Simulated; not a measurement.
# ScB (built on the sites of a database entry of LaIn): vibrational entropy S against temperature, fitted and tested on a withheld row

System: ScB (built on the sites of a database entry of LaIn), 1 Sc and 1 B in the cell, space group Pm-3m. Cell as run: a = 2.934, b = 2.934, c = 2.934 Å, angles 90.0, 90.0, 90.0°, 2 atoms. From the study “Lattice dynamics of ScB (built on the sites of a database entry of LaIn)”.

Method: DFT PBEsol, scalar-relativistic, plane waves, PAW. Settings shared by all rows: cutoff 420 eV, 12×12×12 k-mesh, 4×4×4 q-mesh, Methfessel-Paxton occupations, smearing width 0.15 eV. The starting cell was built on a prototype and not taken from a measurement, so the phase need not exist. These are harmonic frequencies at zero temperature: anharmonic shifts, linewidths and thermal expansion are left out.

Harmonic thermodynamic functions per atom, from the density of states. Interpolated from a 4×4×4 q mesh.

Computed values, one withheld:

```
temperature (K)  vibrational entropy S (J/mol-atom/K)
              0                                  0.00
             50                                  1.07
            100                                  4.86
            200                                 13.72
            300                                 21.37
            400                                 27.56
            500                                 32.64
            600                                 36.92
            700                                     ?
            800                                 43.82
            900                                 46.68
           1000                                 49.26
```

Q: Fit the rows given and predict the vibrational entropy S at temperature = 700 K.

**Law.** At high temperature the harmonic entropy is S = 3R [ln(T/θ₀) + 1] + b/T², with kθ₀ the geometric mean of ħω, so S − 3R ln T is a straight line in 1/T² (3R = 24.943 J/(mol K), T in K). Only rows from 300 K up are used. In symbols, S − 3R ln T = c0 + c1 (10⁴/T²), with vibrational entropy S in J/mol-atom/K.

**Fit.** Least squares on 7 rows: the means are 0.0399084 for 10⁴/T² and -122.394 for S − 3R ln T; the sums about the means are Sxx = 0.00797109 and Sxy = 0.169365. So c1 = Sxy/Sxx = 21.2474 and c0 = -122.394 − c1 × 0.0399084 = -123.242.

```
temperature (K)    10⁴/T²  S − 3R ln T  computed     fit  computed − fit
            300   0.11111    -120.9017     21.37  21.391          -0.021
            400    0.0625    -121.8875     27.56  27.533           0.027
            500      0.04    -122.3735     32.64  32.621           0.019
            600  0.027778    -122.6412     36.92  36.909           0.011
            800  0.015625    -122.9169     43.82  43.827          -0.007
            900  0.012346    -122.9949     46.68  46.695          -0.015
           1000      0.01    -123.0429     49.26  49.273          -0.013
```

The intercept is 3R (1 − ln θ₀), so θ₀ = exp(1 − c0/3R) = 380 K, or 264 cm⁻¹.

**Prediction.** At temperature = 700 K, 10⁴/T² = 0.020408, the fit gives S − 3R ln T = -122.8084, so the law predicts 40.598 J/mol-atom/K. The computed value is 40.60 J/mol-atom/K, within one unit of its last digit of the prediction. The row lies between fitted rows, so this is an interpolation.

Measured cost: 81 s on 4 threads of Arm Neoverse V2, shared host (DFPT phonons, PBEsol, ScB, 2 atoms, k-mesh 12×12×12, cutoff 420 eV, q-mesh 4×4×4).

[Logs are printed without paths, hosts, clocks, repeated set-up lines and the standing remarks that a program may print on its own settings, such as how far it seeks lower states.]

[Hosts, paths, dates, database ids (printed as entryN), source tags and the programs' standing remarks are cut or masked in the printed files.]
